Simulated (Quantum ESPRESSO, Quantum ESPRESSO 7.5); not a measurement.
**1T-ZrS2, 1 layer: parallel layout and speed**

Aim: which layout of ranks, pools and threads brings 1T-ZrS2, 1 layer to self-consistency fastest, and whether the result stays the same.

Main program and level: Quantum ESPRESSO 7.5; plane-wave DFT, PBE, SG15 norm-conserving pseudopotentials.

## (1) The structure

The cell holds 3 atoms: 2 S and 1 Zr. Its edges and angles: a = 3.680 Å, b = 3.680 Å, c = 20.151 Å, α = 90.0°, β = 90.0°, γ = 120.0°. It derives from ZrS2. Vacuum lies along c.

## (2) Ground state: 4 ranks, 4 pools, 1 thread a rank

The first run is the reference of the series.

c0.in reads:

```
&control
  prefix = 'c0'
  outdir = './out'
  pseudo_dir = './pseudo'
  calculation = 'scf'
  tprnfor = .true.
/
&system
  ibrav = 0
  nat = 3
  ntyp = 2
  ecutwfc = 60
  ecutrho = 240
  occupations = 'smearing'
  smearing = 'fd'
  degauss = 0.004
  assume_isolated = 'esm'
  esm_bc = 'bc1'
/
&electrons
  conv_thr = 1e-07
  mixing_beta = 0.4
  electron_maxstep = 120
  mixing_mode = 'local-TF'
/
ATOMIC_SPECIES
  S   32.0600  S_ONCV_PBE-1.2.upf
  Zr  91.2240  Zr_ONCV_PBE-1.2.upf
CELL_PARAMETERS angstrom
  3.68000000000000 0.00000000000000 0.00000000000000
  -1.84000000000000 3.18697348592673 0.00000000000000
  0.00000000000000 0.00000000000000 20.15080413016529
ATOMIC_POSITIONS crystal
  S   0.666666666667 0.333333333333 -0.078180605345
  Zr  0.000000000000 0.000000000000 0.000000000000
  S   0.333333333333 0.666666666667 0.078180605345
K_POINTS automatic
  6 6 1 0 0 0
```

On the command line:

```bash
> OMP_NUM_THREADS=1 mpirun -n 4 pw.x -nk 4 -in c0.in > c0.out
```

The program printed:

```text
Program PWSCF v.7.5 starts
[citation notice left out]

     Parallel version (MPI & OpenMP), running on       4 processor cores
     Number of MPI processes:                 4
     Threads/MPI process:                     1

     MPI processes distributed on     1 nodes
[...]
Current dimensions of program PWSCF are:
     Max number of different atomic species (ntypx) = 10
     Max number of k-points (npk) =  40000
     Max angular momentum in pseudopotentials (lmaxx) =  4
     Message from routine setup:
     using ibrav=0 with symmetry is DISCOURAGED, use correct ibrav instead

     K-points division:     npool     =       4
     Subspace diagonalization in iterative solution of the eigenvalue problem:
     a serial algorithm will be used

     G-vector sticks info
     --------------------
     sticks:   dense  smooth     PW     G-vecs:    dense   smooth      PW
     Sum         805     805    241               100183   100183   15641

     Using Slab Decomposition

     bravais-lattice index     =            0
     lattice parameter (alat)  =       6.9542  a.u.
     unit-cell volume          =    1594.8331 (a.u.)^3
     number of atoms/cell      =            3
     number of atomic types    =            2
     number of electrons       =        24.00
     number of Kohn-Sham states=           16
     kinetic-energy cutoff     =      60.0000  Ry
     charge density cutoff     =     240.0000  Ry
     scf convergence threshold =      1.0E-07
     mixing beta               =       0.4000
     number of iterations used =            8  local-TF  mixing
     Exchange-correlation= PBE
                           (   1   4   3   4   0   0   0)

     Effective Screening Medium Method
     =================================
     Boundary Conditions: Vacuum-Slab-Vacuum
     total charge in unit cell        =   0.0000
     grid points for fit at edges     =        4

     celldm(1)=   6.954192  celldm(2)=   0.000000  celldm(3)=   0.000000
     celldm(4)=   0.000000  celldm(5)=   0.000000  celldm(6)=   0.000000

     crystal axes: (cart. coord. in units of alat)
               a(1) = (   1.000000   0.000000   0.000000 )
               a(2) = (  -0.500000   0.866025   0.000000 )
               a(3) = (   0.000000   0.000000   5.475762 )

     reciprocal axes: (cart. coord. in units 2 pi/alat)
               b(1) = (  1.000000  0.577350 -0.000000 )
               b(2) = (  0.000000  1.154701  0.000000 )
               b(3) = (  0.000000 -0.000000  0.182623 )

     PseudoPot. # 1 for S  read from file:
     ./pseudo/S_ONCV_PBE-1.2.upf
     Pseudo is Norm-conserving, Zval =  6.0
     Generated using ONCVPSP code by D. R. Hamann
     Using radial grid of  602 points,  4 beta functions with:
                l(1) =   0
                l(2) =   0
                l(3) =   1
                l(4) =   1

     PseudoPot. # 2 for Zr read from file:
     ./pseudo/Zr_ONCV_PBE-1.2.upf
     Pseudo is Norm-conserving, Zval = 12.0
     Generated using ONCVPSP code by D. R. Hamann
     Using radial grid of  602 points,  6 beta functions with:
                l(1) =   0
                l(2) =   0
                l(3) =   1
                l(4) =   1
                l(5) =   2
                l(6) =   2

     atomic species   valence    mass     pseudopotential
     S                 6.00    32.06000     S ( 1.00)
     Zr               12.00    91.22400     Zr( 1.00)

     12 Sym. Ops., with inversion, found

   Cartesian axes

     site n.     atom                  positions (alat units)
         1        S      tau(   1) = (   0.5000000   0.2886751  -0.4280984  )
         2        Zr     tau(   2) = (   0.0000000   0.0000000   0.0000000  )
         3        S      tau(   3) = (  -0.0000000   0.5773503   0.4280984  )

     number of k points=     7  Fermi-Dirac smearing, width (Ry)=  0.0040
                       cart. coord. in units 2pi/alat
        k(    1) = (   0.0000000   0.0000000   0.0000000), wk =   0.0555556
        k(    2) = (   0.0000000   0.1924501   0.0000000), wk =   0.3333333
        k(    3) = (   0.0000000   0.3849002   0.0000000), wk =   0.3333333
        k(    4) = (   0.0000000  -0.5773503   0.0000000), wk =   0.1666667
        k(    5) = (   0.1666667   0.2886751   0.0000000), wk =   0.3333333
        k(    6) = (   0.1666667   0.4811252   0.0000000), wk =   0.6666667
        k(    7) = (   0.3333333   0.5773503   0.0000000), wk =   0.1111111

     Dense  grid:   100183 G-vectors     FFT dimensions: (  36,  36, 192)

     Estimated max dynamical RAM per process >     123.12 MB

     Estimated total dynamical RAM >     419.11 MB

     Initial potential from superposition of free atoms

     starting charge      23.8267, renormalised to      24.0000

     negative rho (up, down):  2.710E-04 0.000E+00
     Starting wfcs are random

     total cpu time spent up to now is        0.5 secs

     per-process dynamical memory:    66.4 Mb

     Self-consistent Calculation

     iteration #  1     ecut=    60.00 Ry     beta= 0.40
     Davidson diagonalization with overlap
     ethr =  1.00E-02,  avg # of iterations = 36.6

     negative rho (up, down):  3.451E-04 0.000E+00

     total cpu time spent up to now is        7.3 secs

     total energy              =    -135.75768887 Ry
     estimated scf accuracy    <       0.33525224 Ry

     iteration #  2     ecut=    60.00 Ry     beta= 0.40
[...]
negative rho (up, down):  1.615E-03 0.000E+00

[...]
total energy              =    -136.00885569 Ry
     estimated scf accuracy    <       0.16108234 Ry

     iteration #  3     ecut=    60.00 Ry     beta= 0.40
[...]
negative rho (up, down):  1.518E-04 0.000E+00

[...]
total energy              =    -136.08176466 Ry
     estimated scf accuracy    <       0.00711541 Ry

     iteration #  4     ecut=    60.00 Ry     beta= 0.40
[...]
c_bands:  5 eigenvalues not converged
     c_bands:  1 eigenvalues not converged
[...]
negative rho (up, down):  2.520E-08 0.000E+00

[...]
total energy              =    -136.10947997 Ry
     estimated scf accuracy    <       0.01414614 Ry

     iteration #  5     ecut=    60.00 Ry     beta= 0.40
[...]
c_bands:  1 eigenvalues not converged
     c_bands:  1 eigenvalues not converged
[...]
negative rho (up, down):  1.144E-07 0.000E+00

[...]
total energy              =    -136.11115222 Ry
     estimated scf accuracy    <       0.00370906 Ry

     iteration #  6     ecut=    60.00 Ry     beta= 0.40
[...]
negative rho (up, down):  4.101E-08 0.000E+00

[...]
total energy              =    -136.11210840 Ry
     estimated scf accuracy    <       0.00172075 Ry

     iteration #  7     ecut=    60.00 Ry     beta= 0.40
[...]
negative rho (up, down):  1.118E-08 0.000E+00

[...]
total energy              =    -136.11239385 Ry
     estimated scf accuracy    <       0.00265261 Ry

     iteration #  8     ecut=    60.00 Ry     beta= 0.40
[...]
total energy              =    -136.11174202 Ry
     estimated scf accuracy    <       0.00227472 Ry

     iteration #  9     ecut=    60.00 Ry     beta= 0.40
[...]
total energy              =    -136.11192109 Ry
     estimated scf accuracy    <       0.00058632 Ry

     iteration # 10     ecut=    60.00 Ry     beta= 0.40
[...]
c_bands:  1 eigenvalues not converged
[...]
negative rho (up, down):  4.831E-07 0.000E+00

[...]
total energy              =    -136.11157060 Ry
     estimated scf accuracy    <       0.00049085 Ry

     iteration # 11     ecut=    60.00 Ry     beta= 0.40
[...]
negative rho (up, down):  2.212E-08 0.000E+00

[...]
total energy              =    -136.11112869 Ry
     estimated scf accuracy    <       0.00264982 Ry

     iteration # 12     ecut=    60.00 Ry     beta= 0.40
[...]
negative rho (up, down):  1.951E-04 0.000E+00

[...]
total energy              =    -136.11177497 Ry
     estimated scf accuracy    <       0.00057161 Ry

     iteration # 13     ecut=    60.00 Ry     beta= 0.40
[...]
negative rho (up, down):  5.271E-06 0.000E+00

[...]
total energy              =    -136.11183678 Ry
     estimated scf accuracy    <       0.00033339 Ry

     iteration # 14     ecut=    60.00 Ry     beta= 0.40
[...]
negative rho (up, down):  1.960E-04 0.000E+00

[...]
total energy              =    -136.11183677 Ry
     estimated scf accuracy    <       0.00032678 Ry

[...]
iteration # 25     ecut=    60.00 Ry     beta= 0.40
[...]
negative rho (up, down):  1.162E-05 0.000E+00

[...]
total energy              =    -136.11165708 Ry
     estimated scf accuracy    <       0.00000161 Ry

     iteration # 26     ecut=    60.00 Ry     beta= 0.40
[...]
negative rho (up, down):  2.759E-06 0.000E+00

[...]
total energy              =    -136.11165130 Ry
     estimated scf accuracy    <       0.00000015 Ry

     iteration # 27     ecut=    60.00 Ry     beta= 0.40
[...]
negative rho (up, down):  1.572E-06 0.000E+00

[...]
total energy              =    -136.11165128 Ry
     estimated scf accuracy    <       0.00000020 Ry

     iteration # 28     ecut=    60.00 Ry     beta= 0.40
[...]
negative rho (up, down):  3.187E-06 0.000E+00

[...]
total energy              =    -136.11164945 Ry
     estimated scf accuracy    <       0.00000018 Ry

     iteration # 29     ecut=    60.00 Ry     beta= 0.40
[...]
negative rho (up, down):  6.719E-06 0.000E+00

[...]
total energy              =    -136.11164795 Ry
     estimated scf accuracy    <       0.00000051 Ry

     iteration # 30     ecut=    60.00 Ry     beta= 0.40
[...]
negative rho (up, down):  1.492E-06 0.000E+00

[...]
total energy              =    -136.11164837 Ry
     estimated scf accuracy    <       0.00000023 Ry

     iteration # 31     ecut=    60.00 Ry     beta= 0.40
[...]
negative rho (up, down):  2.695E-06 0.000E+00

[...]
total energy              =    -136.11164836 Ry
     estimated scf accuracy    <       0.00000012 Ry

     iteration # 32     ecut=    60.00 Ry     beta= 0.40
[...]
End of self-consistent calculation

          k = 0.0000 0.0000 0.0000 ( 12567 PWs)   bands (ev):

   -55.6342 -33.6190 -33.5024 -33.5024 -18.6050 -17.7293 -10.0760  -8.5925
    -8.5925  -7.3828  -6.3751  -6.3751  -4.7815  -4.7815  -4.3056  -1.8317

          k = 0.0000 0.1925 0.0000 ( 12563 PWs)   bands (ev):

   -55.6300 -33.6071 -33.5589 -33.5149 -18.3682 -17.7242  -9.7470  -9.1170
    -8.4844  -7.7312  -7.0129  -6.8918  -4.8926  -4.1512  -3.8871  -2.3431

          k = 0.0000 0.3849 0.0000 ( 12525 PWs)   bands (ev):

   -55.6217 -33.6704 -33.5826 -33.5399 -17.9174 -17.6431  -9.8171  -9.2891
    -8.7514  -8.4635  -7.3950  -7.2360  -5.3676  -3.4576  -3.2503  -1.6246

          k = 0.0000-0.5774 0.0000 ( 12482 PWs)   bands (ev):

   -55.6175 -33.7249 -33.5705 -33.5524 -17.8306 -17.4279 -10.4291  -9.1209
    -8.7058  -8.5597  -7.6640  -7.2230  -5.5758  -3.1546  -2.7935  -1.4169

          k = 0.1667 0.2887 0.0000 ( 12559 PWs)   bands (ev):

   -55.6238 -33.6318 -33.5894 -33.5443 -17.9939 -17.7088  -9.3926  -9.3265
    -8.9095  -8.1608  -7.8681  -7.0866  -4.5465  -4.3290  -3.1607  -2.2080

          k = 0.1667 0.4811 0.0000 ( 12480 PWs)   bands (ev):

   -55.6175 -33.6960 -33.5825 -33.5702 -17.7363 -17.5327 -10.0021  -9.3403
    -8.6184  -8.4589  -8.1389  -7.6417  -4.7626  -3.6070  -2.9644  -1.9148

[...]
the Fermi energy is    -5.9877 ev

!    total energy              =    -136.11164801 Ry
     estimated scf accuracy    <       0.00000003 Ry
     smearing contrib. (-TS)   =      -0.00000606 Ry
     internal energy E=F+TS    =    -136.11164196 Ry

     The total energy is F=E-TS. E is the sum of the following terms:
     one-electron contribution =     435.82855164 Ry
     hartree contribution      =    -222.32880195 Ry
     xc contribution           =     -20.69121102 Ry
     ewald contribution        =    -328.92018062 Ry

     convergence has been achieved in  32 iterations

     Forces acting on atoms (cartesian axes, Ry/au):

     atom    1 type  1   force =     0.00000000    0.00000000    0.04960807
     atom    2 type  2   force =     0.00000000   -0.00000000    0.00000000
     atom    3 type  1   force =    -0.00000000    0.00000000   -0.04960807

     Total force =     0.070156     Total SCF correction =     0.000382

[...]
=------------------------------------------------------------------------------=
   JOB DONE.
=------------------------------------------------------------------------------=
[...]
```

Run time: 54 s. Hardware: 4 MPI ranks of Arm Neoverse V1, shared host; peak memory 0.47 GiB; 3.6 min of CPU time.

Read from the output:

* free energy: -1851.8933 eV
* Fermi energy: -5.988 eV
* valence top, on the run's zero: -6.375 eV
* conduction bottom, on the run's zero: -5.576 eV
* gap by band count: 0.7993 eV
* vacuum line at the lower end of the cell, over the valence top: 6.375 eV
* vacuum line at the upper end of the cell, over the valence top: 6.375 eV

Electrostatic potential energy of an electron; zero at the highest filled level of the SCF mesh. Table of potential energy, planar mean by z:

z (Å), potential energy, planar mean (eV) and a bar from the least value:
```
    -10.0        6.4 ##############################
     -9.5        6.4 ##############################
     -9.0        6.4 ##############################
     -8.5        6.4 ##############################
     -8.0        6.4 ##############################
     -7.5        6.4 ##############################
     -7.0        6.4 ##############################
     -6.5        6.4 ##############################
     -6.0        6.4 ##############################
     -5.5        6.4 ##############################
     -5.0        6.4 ##############################
     -4.5        6.4 ##############################
     -4.0        6.4 ##############################
     -3.5        6.3 ##############################
     -3.0        6.0 ##############################
     -2.5        4.3 ############################
     -2.0       -2.8 ####################
     -1.5      -15.1 ######
     -1.0       -4.2 ##################
     -0.5       -9.4 ############
      0.0      -20.3 
      0.5       -9.4 ############
      1.0       -4.2 ##################
      1.5      -15.1 ######
      2.0       -2.8 ####################
      2.5        4.3 ############################
      3.0        6.0 ##############################
      3.5        6.3 ##############################
      4.0        6.4 ##############################
      4.5        6.4 ##############################
      5.0        6.4 ##############################
      5.5        6.4 ##############################
      6.0        6.4 ##############################
      6.5        6.4 ##############################
      7.0        6.4 ##############################
      7.5        6.4 ##############################
      8.0        6.4 ##############################
      8.5        6.4 ##############################
      9.0        6.4 ##############################
      9.5        6.4 ##############################
```

The program's own clock; routines nest. Time by routine:

```
   routine  wall time (s)  calls
     PWSCF          53.21      1
 electrons          52.53      1
   c_bands          26.11     32
   cegterg          22.96     66
   mix_rho          20.24     32
     h_psi          19.64    510
      fftw          18.58   9140
  vloc_psi          17.88    510
      ffts          12.31   3683
  sum_band           2.96     32
  v_of_rho           2.82     33
       fft           1.13    331
add_vuspsi           0.88    510
    calbec           0.84    518
```

The vacuum levels are read from the outermost 0.7 Å of the cell on either side.

The run needed 32 iterations to bring the estimated error under 1e-07 Ry; the largest force on any atom, held or free, is 1.28 eV/Å.

Inside the slab this potential holds the local part of the pseudopotentials, which can be repulsive at the nuclei; only its value in the vacuum has a meaning of its own.

## (3) SCF with pw.x: 4 ranks, 2 pools, 1 thread a rank

c1.in, as its differences from the input of step 2:

```diff
@@ -1,3 +1,3 @@
 &control
-  prefix = 'c0'
+  prefix = 'c1'
   outdir = './out'
```

On the command line:

```bash
> OMP_NUM_THREADS=1 mpirun -n 4 pw.x -nk 2 -in c1.in > c1.out
```

The program printed:

```text
[banner, memory and clock lines left out]
Program PWSCF v.7.5 starts
[...]
Message from routine setup:
[...]
number of electrons       =        24.00
     number of Kohn-Sham states=           16
     kinetic-energy cutoff     =      60.0000  Ry
     charge density cutoff     =     240.0000  Ry
[...]
number of k points=     7  Fermi-Dirac smearing, width (Ry)=  0.0040
[...]
Dense  grid:   100183 G-vectors     FFT dimensions: (  36,  36, 192)
[...]
negative rho (up, down):  2.710E-04 0.000E+00
     Starting wfcs are random
[...]
negative rho (up, down):  2.593E-04 0.000E+00
[...]
estimated scf accuracy    <       0.30246498 Ry
[...]
negative rho (up, down):  1.885E-03 0.000E+00
[...]
estimated scf accuracy    <       0.15551736 Ry
[...]
negative rho (up, down):  2.535E-04 0.000E+00
[...]
estimated scf accuracy    <       0.00878817 Ry
[...]
negative rho (up, down):  7.693E-07 0.000E+00
[...]
estimated scf accuracy    <       0.01390483 Ry
[...]
negative rho (up, down):  1.839E-07 0.000E+00
[...]
estimated scf accuracy    <       0.00300392 Ry
[...]
estimated scf accuracy    <       0.00231042 Ry
[...]
estimated scf accuracy    <       0.00154898 Ry
[...]
estimated scf accuracy    <       0.00077644 Ry
[...]
estimated scf accuracy    <       0.00072670 Ry
[...]
negative rho (up, down):  7.630E-05 0.000E+00
[...]
estimated scf accuracy    <       0.00056716 Ry
[...]
negative rho (up, down):  4.508E-05 0.000E+00
[...]
estimated scf accuracy    <       0.00025223 Ry
[...]
negative rho (up, down):  1.502E-04 0.000E+00
[...]
estimated scf accuracy    <       0.00016679 Ry
[...]
negative rho (up, down):  8.470E-05 0.000E+00
[...]
estimated scf accuracy    <       0.00008048 Ry
[...]
negative rho (up, down):  5.417E-06 0.000E+00
[...]
estimated scf accuracy    <       0.00002148 Ry
[...]
negative rho (up, down):  2.909E-08 0.000E+00
[...]
estimated scf accuracy    <       0.00000182 Ry
[...]
negative rho (up, down):  2.448E-05 0.000E+00
[...]
estimated scf accuracy    <       0.00000155 Ry
[...]
negative rho (up, down):  1.533E-06 0.000E+00
[...]
estimated scf accuracy    <       0.00000247 Ry
[...]
negative rho (up, down):  2.286E-06 0.000E+00
[...]
estimated scf accuracy    <       0.00000026 Ry
[...]
negative rho (up, down):  6.214E-07 0.000E+00
[...]
estimated scf accuracy    <       0.00000043 Ry
[...]
the Fermi energy is    -5.9875 ev
!    total energy              =    -136.11164798 Ry
     estimated scf accuracy    <       0.00000007 Ry
     smearing contrib. (-TS)   =      -0.00000606 Ry
     internal energy E=F+TS    =    -136.11164192 Ry
[...]
one-electron contribution =     435.82330869 Ry
     hartree contribution      =    -222.32362198 Ry
     xc contribution           =     -20.69114801 Ry
     ewald contribution        =    -328.92018062 Ry
     convergence has been achieved in  20 iterations
[...]
Total force =     0.070597     Total SCF correction =     0.000435
[...]
```

It took 32 s on 4 MPI ranks; peak memory 0.37 GiB.

Read from the output:

```
Fermi energy      : -5.987 eV
gap by band count : 0.7992 eV
```

The program's own clock; routines nest. Time by routine:

```csv
routine,wall time (s),calls
PWSCF,31.29,1
electrons,30.76,1
c_bands,22,20
cegterg,20.96,84
h_psi,18.14,742
fftw,17.17,14080
vloc_psi,16.73,742
mix_rho,5.8,20
ffts,3.47,2107
sum_band,1.91,20
v_of_rho,0.92,21
calbec,0.69,758
add_vuspsi,0.68,742
h_psi:calbec,0.67,742
```

Counted from each run's own zero (the valence top), the vacuum level differs from the first run's by -0 meV.

(Continued in part 2 of 3.)

[Logs are printed without paths, hosts, clocks, repeated set-up lines and the standing remarks that a program may print on its own settings, such as how far it seeks lower states.]

[Hosts, paths, dates, database ids (printed as entryN), source tags and the programs' standing remarks are cut or masked in the printed files.]

[Maps of the electrostatic potential energy from the unnamed code leave out the sawtooth potential of an applied field or a dipole correction, so their vacuum need not be flat; planar profiles and work functions include it.]
